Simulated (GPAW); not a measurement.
An input for GPAW 26.7.0 (GaP (honeycomb monolayer)):

```python
import json
import numpy as np
from gpaw.mpi import world
from gpaw.response.g0w0 import G0W0

gw = G0W0('full.gpw',
    filename='gw',
    kpts=[0, 9],
    bands=(2, 6),
    ecut=30,
    nbands=54,
    truncation='2D',
    integrate_gamma='sphere',
    q0_correction=True,
    frequencies={'type': 'nonlinear', 'domega0': 0.15, 'omega2': 15.0},
    eta=0.1,
    nblocksmax=True)
gw.calculate()
res = {mode: {k: v for k, v in r.items() if k != 'sigma_eskwn'}
       for mode, r in gw.all_results.items()}

if world.rank == 0:
    with open('result.json', 'w') as f:
        json.dump(res, f, default=lambda x: x.tolist())
```

```sh
mpirun -n 4 gpaw python run.py
```

The stored states that it reads are on a 12×12×1 mesh. The cell holds 2 atoms: 1 Ga and 1 P. Its edges and angles: a = 3.850 Å, b = 3.850 Å, c = 11.400 Å, α = 90.0°, β = 90.0°, γ = 120.0°. Vacuum lies along c.

Q: How long will it take on 4 MPI ranks of Arm Neoverse V2, shared host, and how much memory?

It took 56 s; on shared hardware allow 28 s to 1.9 min. Peak host memory was 1.4 GiB.

The screening grows as filled bands × empty bands × pairs of k points, times the square of the screening basis for the matrix.

[Paths, hosts, dates, memory and timing lines, banners, echoed tables and standing remarks are left out of the program output.]

[Logs are printed without paths, hosts, clocks, repeated set-up lines and the standing remarks that a program may print on its own settings, such as how far it seeks lower states.]

[Runs of the session that timed out or met a known fault of the program may be left out.]

[Hosts, paths, dates, database ids (printed as entryN), source tags and the programs' standing remarks are cut or masked in the printed files.]
